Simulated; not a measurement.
# Settings and their price: random alloy of the diamond Si-Ge line, x = 0.625 (64 atoms)

The cell holds 64 atoms: 40 Ge and 24 Si. Cell: a = 11.302 Å, b = 11.302 Å, c = 11.302 Å, α = 90.0°, β = 90.0°, γ = 90.0°. It derives from Si (diamond Si-Ge) and Ge, repeated 2×2×2. Diamond Si-Ge: 64 atoms, 40 of 64 Si sites given to Ge at random, cell and internal coordinates interpolated linearly between the end members (Vegard's rule); not relaxed, displaced by a Gaussian of 0.02 Å. Lattice constants are starting values near those of PBE.

Geometry: as built.

Reference run: Kohn-Sham DFT, PBE, PAW (set soft_2), plane waves, cutoff 420 eV, Γ point, gaussian smearing of 0.05 eV.

* r.m.s. force component: 0.3728 eV/Å
* pressure: -0.1141 GPa
* gap (highest filled to lowest empty level): 0.4063 eV
* SCF cycles: 9
* time: 25 s on 4 threads of Arm Neoverse V1, shared host

Q: Estimate how much each variant changes the results, and its time and memory.
- functional HSE06
- functional r2SCAN (500 eV)
- functional LDA
- functional PBE0
- functional PBEsol
- functional B3LYP
- basis.ecutwfc = "600 eV" and scf.convergence.dr2_threshold = 1e-09

Differences are against the plane-wave reference (Kohn-Sham DFT, PBE, PAW (set soft_2), plane waves), whose r.m.s. force component is 0.373 eV/Å. Energies are set beside the reference only for runs with its functional, potentials and electron count. Times are for 4 threads of Arm Neoverse V1, shared host. The reference's time includes grids, which some other runs skip.

```csv
run,"Δ force, r.m.s. (meV/Å)",share of r.m.s. force (%),Δ energy (meV/atom),Δ pressure (GPa),Δ gap (eV),cycles,time,host memory (GiB)
reference,-,-,-,-,-,9,25 s,1.9
functional HSE06,24.1,6.46,-,-2.15,0.700,26,7.2 min,4.4
functional r2SCAN (500 eV),28.3,7.59,-,-2.40,0.274,8,64 s,4.2
functional LDA,51.5,13.8,-,-4.25,-0.146,9,26 s,1.7
functional PBE0,26.0,6.97,-,-2.37,1.37,26,7.3 min,4.4
functional PBEsol,32.3,8.67,-,-2.48,-0.076,9,23 s,1.8
functional B3LYP,21.8,5.84,-,0.531,1.10,26,7.2 min,4.3
basis.ecutwfc = "600 eV" and scf.convergence.dr2_threshold = 1e-09,0.047,0.0126,-0.802,0.0018,1.0e-4,11,43 s,2.9
```

Among the changes of functional, dispersion, potentials or spin set against this reference, functional LDA moves the forces most, by 52 meV/Å r.m.s. (14 %). The setting basis.ecutwfc = "600 eV" and scf.convergence.dr2_threshold = 1e-09 changes forces by 0.047 meV/Å r.m.s. The gap changes by +0.70 eV with HSE06. 

[Logs are printed without paths, hosts, clocks, repeated set-up lines and the standing remarks that a program may print on its own settings, such as how far it seeks lower states.]

[Hosts, paths, dates, database ids (printed as entryN), source tags and the programs' standing remarks are cut or masked in the printed files.]
